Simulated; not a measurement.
# ZrS2/ZnCl2: band offsets and transmission through a thin layer, part 2 of 4

Aim: the band alignment of ZrS2/ZnCl2 and what a thin layer of the second crystal passes. The lead is ZrS2 1T layers and the layer set into it ZnCl2 1T layers, on a common net of side 3.635 Å (-0.9 % and +1.0 % against typed lattice constants near PBE's). Layer spacings come from each crystal relaxed along the normal on that net, and the joins take the mean spacing. The first steps treat the bulk crystals alone.

PBE+D3(BJ) DFT, plane waves, PAW files (the session's first sound run).

So far. Step 3 (The bulk crystal and its band edges, strain 0.0097 …): The searched edges give 4.04 eV, as on the mesh.

## Step 4: Relaxing along the normal, strain -0.0095, crystal ZrS2 1T layers

This step: PBE+D3(BJ) DFT, plane waves, PAW files.

System of this step: ZrS2. The structure is trigonal, space group P-3m1 (No. 164). Conventional cell: a = 3.635 Å, b = 3.635 Å, c = 5.830 Å, α = 90.00°, β = 90.00°, γ = 120.00°. S has 3 Zr at 2.55 Å nearest. Nearest to Zr lie 6 S at 2.55 Å. Farther neighbours and most contacts between anions are not listed.

The crystal is held to the common net and relaxed along the normal.

The input, input.yaml:

```yaml
crystal:
  lattice:
    - [3.635, 0.0, 0.0]
    - [-1.8175, 3.1480023428, 0.0]
    - [0.0, 0.0, 5.83]
  atoms:
    - { symbol: S, position: [0.3333333333, 0.6666666667, 0.0] }
    - { symbol: Zr, position: [0.0, 0.0, 0.2487135506] }
    - { symbol: S, position: [0.6666666667, 0.3333333333, 0.4974271012] }
kpoints:
  mp_grid: { grid: [8, 8, 4] }
scf:
  occupations: { method: fixed }
  max_iter: 120
hamiltonian:
  xc: pbe
  dispersion: d3bj
output: {}
relax:
  f_tol: 0.01
  max_steps: 40
  cell: { fix: [a, b, angles] }
```

Command:

```
$ dft run input.yaml --threads 4 --pin off --max-ram 10240MiB --backend cpu --events-out ev --progress --plain --runs-dir out
```

Numbers of over 12 decimals in the logs are rounded to 6 here.

Output:

```text
[...]
Crystal: 3 atoms, lattice volume = 66.713 Å³
Basis set: ecut = 420 eV, 1315 PW (Γ), exchange–correlation on 50×50×80 points (8 copies of the dense FFT grid, shifted against one another)
Bands: 16, of which v1, the nominal top of the filled ones, is band 12 counted from 1 (11 counted from 0)
Symmetry: 12 space group operations
[...]
k-points: 35 of 256
[...]
SCF iter   1: F=—  HF=-5993.662625 eV  |F-HF|=—  |Δ(HF+E_count)|=         —  Δρ=1.36e-3  dr2=1.79e-3  ethr=1.77e-3  ⟨swp⟩=4.9  Hψ=2751  notcnv=0  defer=54
[...]
SCF iter   6: F=-5993.661972 eV  HF=-5993.661972 eV  |F-HF|=1.74e-8  |Δ(HF+E_count)|=   1.29e-7  Δρ=5.15e-6  dr2=3.78e-8  ethr=4.17e-10  ⟨swp⟩=4.3  Hψ=1971  notcnv=0
SCF 1 converged in 6 iterations: F = -5993.661972 eV  dr2 = 3.78e-8
[...]
relax step   1: F+E_penalty+E_count = -5993.66197239 eV  Δ(F+E_penalty+E_count) = +0.000e0 eV  max|allowed force component| = 1.669e-1 eV/Å  Δτ_max = 0.0000 Å  P = +0.470 GPa  Ω = 66.713 Å³  fix = [a, b, alpha, beta, gamma]  reactions: a +0.562, b +0.562 GPa  (6 SCF iters, dr2 threshold 1.00e-7 eV, accepted)
Crystal: 3 atoms, lattice volume = 65.306 Å³
Basis set: ecut = 420 eV, 1255 PW (Γ), exchange–correlation on 50×50×80 points (8 copies of the dense FFT grid, shifted against one another)
[...]
SCF iter   6: F=-5993.663220 eV  HF=-5993.663220 eV  |F-HF|=5.64e-8  |Δ(HF+E_count)|=   6.93e-7  Δρ=5.62e-6  dr2=3.47e-8  ethr=1.25e-9  ⟨swp⟩=4.8  Hψ=1852  notcnv=0
SCF 2 converged in 6 iterations: F = -5993.663220 eV  dr2 = 3.47e-8
relax step   2: F+E_penalty+E_count = -5993.66321994 eV  Δ(F+E_penalty+E_count) = -1.248e-3 eV  max|allowed force component| = 2.273e-1 eV/Å  Δτ_max = 0.0603 Å  P = -0.979 GPa  Ω = 65.306 Å³  energy of the carried Pulay correction = +1.531e-4 eV  fix = [a, b, alpha, beta, gamma]  reactions: a -0.832, b -0.832 GPa  (6 SCF iters, dr2 threshold 3.00e-7 eV, accepted)
Crystal: 3 atoms, lattice volume = 65.669 Å³
[...]
SCF iter   5: F=-5993.667372 eV  HF=-5993.667372 eV  |F-HF|=1.01e-7  |Δ(HF+E_count)|=   5.92e-7  Δρ=1.43e-5  dr2=1.17e-7  ethr=1.25e-9  ⟨swp⟩=3.0  Hψ=2221  notcnv=0
SCF 3 converged in 5 iterations: F = -5993.667372 eV  dr2 = 1.17e-7
relax step   3: F+E_penalty+E_count = -5993.66737222 eV  Δ(F+E_penalty+E_count) = -4.152e-3 eV  max|allowed force component| = 1.817e-2 eV/Å  Δτ_max = 0.0246 Å  P = -0.133 GPa  Ω = 65.669 Å³  energy of the carried Pulay correction = +1.132e-4 eV  fix = [a, b, alpha, beta, gamma]  reactions: a -0.070, b -0.070 GPa  (5 SCF iters, dr2 threshold 3.00e-7 eV, accepted)
[...]
relax step   4: F+E_penalty+E_count = -5993.66751129 eV  Δ(F+E_penalty+E_count) = -1.391e-4 eV  max|allowed force component| = 2.255e-3 eV/Å  Δτ_max = 0.0018 Å  P = -0.007 GPa  Ω = 65.505 Å³  energy of the carried Pulay correction = +1.312e-4 eV  fix = [a, b, alpha, beta, gamma]  reactions: a +0.014, b +0.014 GPa  (4 SCF iters, dr2 threshold 1.66e-7 eV, accepted)
[...]
relax step   5: F+E_penalty+E_count = -5993.66739816 eV  Δ(F+E_penalty+E_count) = +1.131e-4 eV  max|allowed force component| = 2.160e-3 eV/Å  Δτ_max = 0.0000 Å  P = -0.009 GPa  Ω = 65.505 Å³  fix = [a, b, alpha, beta, gamma]  reactions: a +0.013, b +0.013 GPa  stress off target by 5.31e-2 GPa on what of the cell is left free  SCF on the basis re-selected at this cell (its energy is not comparable with the rows above)  (6 SCF iters)
[...]
relax step   6: F+E_penalty+E_count = -5993.66741190 eV  Δ(F+E_penalty+E_count) = -1.373e-5 eV  max|allowed force component| = 2.606e-5 eV/Å  Δτ_max = 0.0009 Å  P = +0.020 GPa  Ω = 65.447 Å³  energy of the carried Pulay correction = +6.124e-6 eV  fix = [a, b, alpha, beta, gamma]  reactions: a +0.030, b +0.030 GPa  (5 SCF iters, dr2 threshold 7.04e-9 eV, accepted)
[...]
SCF iter   1: F=—  HF=-5993.667381 eV  |F-HF|=—  |Δ(HF+E_count)|=         —  Δρ=1.41e-6  dr2=6.73e-10  ethr=6.61e-8  ⟨swp⟩=3.1  Hψ=4318  notcnv=0  defer=70
eigensolver tolerance schedule: the retry pair's looser diagonalisation over-reported the residual by 23545.51 of it (diagonalisation noise at 1.01 of the residual, at the tolerance the schedule requests for it); recorded, not acted on — ethr = c·dr2/N_el stays at c = 1.0e-1
[...]
SCF iter   2: F=—  HF=-5993.667406 eV  |F-HF|=—  |Δ(HF+E_count)|=   2.56e-5  Δρ=9.99e-7  dr2=6.25e-10  ethr=2.81e-12  ⟨swp⟩=3.2  Hψ=1221  notcnv=0  defer=6
[...]
SCF iter   4: F=-5993.667406 eV  HF=-5993.667406 eV  |F-HF|=2.00e-11  |Δ(HF+E_count)|=  2.93e-10  Δρ=1.74e-7  dr2=2.04e-11  ethr=1.00e-12  ⟨swp⟩=4.8  Hψ=2788  notcnv=0
SCF 7 converged in 4 iterations: F = -5993.667406 eV  dr2 = 2.04e-11
relax step   7: F+E_penalty+E_count = -5993.66740606 eV  Δ(F+E_penalty+E_count) = +5.833e-6 eV  max|allowed force component| = 3.277e-5 eV/Å  Δτ_max = 0.0000 Å  P = +0.020 GPa  Ω = 65.447 Å³  fix = [a, b, alpha, beta, gamma]  reactions: a +0.030, b +0.030 GPa  stress off target by 5.54e-4 GPa on what of the cell is left free  SCF on the basis re-selected at this cell (its energy is not comparable with the rows above)  (4 SCF iters)
[...]
SCF converged after 4 iterations
Free energy (F): -5993.667406 eV
[...]
Internal energy: -5993.667406 eV  (E = F + TS)
E sigma→0 (E₀):  -5993.667406 eV
Fermi energy:    7.799552 eV
[...]
--- Forces (eV/Å), atoms counted from 1 ---
  atom   1  S      0.00000000    -0.00000000    -0.00003277
  atom   2  Zr     0.00000000     0.00000000     0.00000000
  atom   3  S      0.00000000     0.00000000     0.00003277
  max |Σ_I F_I| component: 5.26e-31 eV/Å
--- Stress (GPa, compression-positive) ---
        0.029969       0.000000       0.000000
        0.000000       0.029969      -0.000000
        0.000000      -0.000000       0.000554
  P = ⅓ Tr σ = 0.0202 GPa (0.202 kbar)
--- Relaxed structure (5 steps of the walk, 5 accepted, 2 SCFs on fresh bases) ---
[...]
cell:  # Å, volume = 65.4467 Å³
    - [3.635000, 0, 0]
    - [-1.817500, 3.148002, 0]
    - [0, 0, 5.719372]
  atoms:
    - { symbol: S, position: [0.333333, 0.666667, -0.00658448] }
    - { symbol: Zr, position: [0, 0, 0.248714] }
    - { symbol: S, position: [0.666667, 0.333333, 0.504012] }
```

Elapsed: 2.7 s, on 4 threads of Intel Xeon Platinum 8488C (Sapphire Rapids), shared host; peak memory 0.44 GiB; 8.6 s of CPU time.

The steps of the relaxation:

| step | energy less that of the first step (eV) | largest force component (eV/Å) | pressure (GPa) | volume (Å³) |
| --- | --- | --- | --- | --- |
| 1 | 0.0000 | 0.1669 | 0.47 | 66.71 |
| 2 | -0.0012 | 0.2273 | -0.98 | 65.31 |
| 3 | -0.0054 | 0.0182 | -0.13 | 65.67 |
| 4 | -0.0055 | 0.0023 | -0.01 | 65.51 |
| 5* | -0.0054 | 0.0022 | -0.01 | 65.51 |
| 6 | -0.0054 | 0.0000 | 0.02 | 65.45 |
| 7* | -0.0054 | 0.0000 | 0.02 | 65.45 |

Relaxation steps marked * repeat the geometry before them on a plane-wave basis chosen anew for their cell, so energy and pressure can jump there.

The run keeps the 12 symmetry operations that it works with, so distortions that break them were not tested.

| conventional cell, symmetrised | before | after | change |
| --- | --- | --- | --- |
| a (Å) | 3.635 | 3.635 | +0.0 % |
| b (Å) | 3.635 | 3.635 | +0.0 % |
| c (Å) | 5.830 | 5.719 | -1.9 % |
| volume (Å³/atom) | 22.24 | 21.82 | -1.9 % |

The atoms that moved most (Å, as changes of fractional coordinates times the final cell):

| atom | dx | dy | dz | length |
| --- | --- | --- | --- | --- |
| S1 | 0.000 | 0.000 | -0.038 | 0.038 |
| S3 | 0.000 | 0.000 | 0.038 | 0.038 |

The relaxed structure:

```xyz
3
Lattice="3.6350 0.0000 0.0000 -1.8175 3.1480 0.0000 0.0000 0.0000 5.7194" Properties=species:S:1:pos:R:3 pbc="T T T"
S     0.0000    2.0987   -0.0377
Zr    0.0000    0.0000    1.4225
S     1.8175    1.0493    2.8826
```

This step gave:

```yaml
free_energy: -5993.6674 eV
fermi_energy: 7.800 eV
pressure: 0.02016 GPa
```

The relaxation ends with a largest force component of 3.3e-5 eV/Å.

## Step 5: Band edges, strain -0.0095, crystal ZrS2 1T layers

This step: PBE DFT, plane waves, PAW files.

The band edges of the next crystal.

The input, input.yaml:

```yaml
crystal:
  lattice:
    - [3.635, 0.0, 0.0]
    - [-1.8175, 3.1480023428, 0.0]
    - [0.0, 0.0, 5.7193716283]
  atoms:
    - { symbol: S, position: [0.3333333333, 0.6666666667, -0.0065844798] }
    - { symbol: Zr, position: [0.0, 0.0, 0.2487135506] }
    - { symbol: S, position: [0.6666666667, 0.3333333333, 0.504011581] }
kpoints:
  mp_grid: { grid: [8, 8, 4] }
  band_path: { path: [VBM, CBM], npoints: 24 }
scf:
  occupations: { method: fixed }
  max_iter: 120
hamiltonian:
  xc: pbe
output:
  eigenvalues: true
checkpoint:
  write: ZrS2.run
  compress: false
  write_wavefunctions: false
```

Output:

```text
[...]
Crystal: 3 atoms, lattice volume = 65.447 Å³
Basis set: ecut = 420 eV, 1255 PW (Γ)
Bands: 16, of which v1, the nominal top of the filled ones, is band 12 counted from 1 (11 counted from 0)
Symmetry: 12 space group operations
[...]
k-points: 35 of 256
[...]
SCF iter   1: F=—  HF=-5992.577815 eV  |F-HF|=—  |Δ(HF+E_count)|=         —  Δρ=1.37e-3  dr2=1.58e-3  ethr=1.77e-3  ⟨swp⟩=4.7  Hψ=2735  notcnv=0  defer=53
[...]
SCF iter   6: F=-5992.577057 eV  HF=-5992.577057 eV  |F-HF|=4.73e-8  |Δ(HF+E_count)|=   1.02e-7  Δρ=7.14e-6  dr2=7.93e-8  ethr=4.17e-10  ⟨swp⟩=4.7  Hψ=1802  notcnv=0
SCF 1 converged in 6 iterations: F = -5992.577057 eV  dr2 = 7.93e-8
[...]
SCF converged after 6 iterations
Free energy (F): -5992.577057 eV
[...]
Internal energy: -5992.577057 eV  (E = F + TS)
E sigma→0 (E₀):  -5992.577057 eV
Fermi energy:    7.799573 eV
[...]
--- Band table (eV; the first three rows and the last of 35) ---
  k-point 0: bands = [... 8 lower, 4.8205, 7.5558, 7.5558, 7.7996, 9.2072, 9.2072, 9.9126, 12.4281]
  k-point 1: bands = [... 8 lower, 4.8501, 6.8115, 7.4515, 7.4515, 9.1816, 9.1816, 10.1961, 12.6829]
  k-point 2: bands = [... 8 lower, 4.8811, 5.6455, 7.3506, 7.3506, 9.1551, 9.1551, 10.3177, 12.9617]
  k-point 34: bands = [... 8 lower, 4.9022, 5.2924, 5.7361, 6.1185, 9.6676, 10.6059, 10.6970, 12.8619]
```

Wall time 1.3 s (4 threads); peak memory 0.38 GiB.

This step gave:

| Quantity | Value |
| --- | --- |
| free energy | -5992.5771 eV |
| gap on the k-mesh | 0.6579 eV |
| gap on path | 0.6579 eV, by band count; negative where bands overlap |
| edge places on path | 0, 1.139 1/A along the path |

The electronic bands at the labelled points (eV, zero at the Fermi level (highest filled level under fixed occupations); v1 is the highest filled band, c1 the lowest empty one):

| point | v4 | v3 | v2 | v1 | c1 | c2 | c3 | c4 |
| --- | --- | --- | --- | --- | --- | --- | --- | --- |
| VBM | -2.98 | -0.24 | -0.24 | 0.00 | 1.41 | 1.41 | 2.11 | 4.63 |
| halfway | -2.64 | -2.50 | -1.35 | -1.08 | 1.19 | 2.57 | 2.79 | 4.79 |
| CBM | -2.88 | -2.52 | -1.08 | -0.86 | 0.66 | 3.17 | 3.51 | 4.98 |

The electronic bands as a text plot (rows in eV, shown from -4.8 to 4.3 only; labels by their first letter):

```
    4.1 |             ++
    3.7 |
    3.4 |                                         +++++++++++++++
    3.0 |                             +++++++++++++++++++++++++++
    2.6 |               +++++++++++++++++++
    2.2 |+++++++++++++++  +++++++
    1.8 |        +++++++++
    1.5 |++++++++++++++++++++++++
    1.1 |                        +++++++++++++++++
    0.7 |                                         +++++++++++++++
    0.3 |
   -0.1 |*************
   -0.4 |**********   *******
   -0.8 |        *******************                       ******
   -1.2 |             **     ************************************
   -1.6 |               *****           ************
   -2.0 |                    **
   -2.3 |                      *******     **********************
   -2.7 |          **********************************************
   -3.1 |*****************************
   -3.5 |                             ***************************
   -3.9 |                      **************
   -4.2 |               *******              *******
   -4.6 |***************                            *************
         V                                                      C
```

The searched edges give 0.658 eV, as on the mesh.

(Part 2 of 4 ends here.)

[Logs are printed without paths, hosts, clocks, repeated set-up lines and the standing remarks that a program may print on its own settings, such as how far it seeks lower states.]

[Hosts, paths, dates, database ids (printed as entryN), source tags and the programs' standing remarks are cut or masked in the printed files.]
